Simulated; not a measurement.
# What went wrong? antifluorite-type Li2S, displaced supercell (96 atoms)

Program: an electronic-structure code. The cell: 32 S and 64 Li.

Input file input.yaml:

```yaml
crystal:
  lattice:
    - [11.42, 0.0, 0.0]
    - [0.0, 11.42, 0.0]
    - [0.0, 0.0, 11.42]
  atoms:
    - { symbol: S, position: [0.00168, 0.99977, 0.00693] }
    - { symbol: Li, position: [0.12517, 0.12603, 0.12442] }
    - { symbol: Li, position: [0.37773, 0.36316, 0.38227] }
    - { symbol: S, position: [0.98747, 0.24469, 0.26176] }
    - { symbol: Li, position: [0.13092, 0.37737, 0.36905] }
    - { symbol: Li, position: [0.3741, 0.14152, 0.12945] }
    - { symbol: S, position: [0.25682, 0.99772, 0.24252] }
    - { symbol: Li, position: [0.37597, 0.12775, 0.38474] }
    - { symbol: Li, position: [0.11525, 0.37254, 0.12565] }
    - { symbol: S, position: [0.24393, 0.24363, 0.9864] }
    - { symbol: Li, position: [0.38754, 0.3897, 0.12106] }
    - { symbol: Li, position: [0.12268, 0.12128, 0.36976] }
    - { symbol: S, position: [0.99224, 0.00028, 0.48098] }
    - { symbol: Li, position: [0.13217, 0.12691, 0.61045] }
    - { symbol: Li, position: [0.36472, 0.36652, 0.87769] }
    - { symbol: S, position: [0.99525, 0.24137, 0.75379] }
    - { symbol: Li, position: [0.11847, 0.37082, 0.87204] }
    - { symbol: Li, position: [0.37354, 0.11804, 0.62598] }
    [... 72 atom lines left out ...]
    - { symbol: S, position: [0.74526, 0.50294, 0.74538] }
    - { symbol: Li, position: [0.87589, 0.63965, 0.86919] }
    - { symbol: Li, position: [0.6186, 0.85914, 0.60604] }
    - { symbol: S, position: [0.74291, 0.75603, 0.49661] }
    - { symbol: Li, position: [0.86863, 0.87377, 0.62179] }
    - { symbol: Li, position: [0.62759, 0.63225, 0.8645] }
kpoints:
  mp_grid: { grid: [1, 1, 1] }
hamiltonian:
  xc: pbe
scf:
  occupations: { method: fixed }
  max_iter: 60
output:
  forces: true
accuracy: 2.5
```

Command:

```
$ dft run input.yaml --threads 4 --pin off --max-ram 8192MiB --backend cpu --events-out ev --progress --plain --runs-dir out
```

Log:

```text
Error: YAML parse error: error: line 112 column 1: unknown variant `2.5`, expected one of low, medium, high
   --> <input>:112:1
    |
110 | output:
111 |   forces: true
112 | accuracy: 2.5
    | ^ unknown variant `2.5`, expected one of low, medium, high
```

It took 0.02 s on 4 threads of Arm Neoverse V1, shared host; peak memory 0.022 GiB.

Q: Name the fault and the fix.

A value that the key doesn't take: accuracy = 2.5.

The fix is to take out accuracy.

The program refused it before any cycle.

[Logs are printed without paths, hosts, clocks, repeated set-up lines and the standing remarks that a program may print on its own settings, such as how far it seeks lower states.]

[Hosts, paths, dates, database ids (printed as entryN), source tags and the programs' standing remarks are cut or masked in the printed files.]
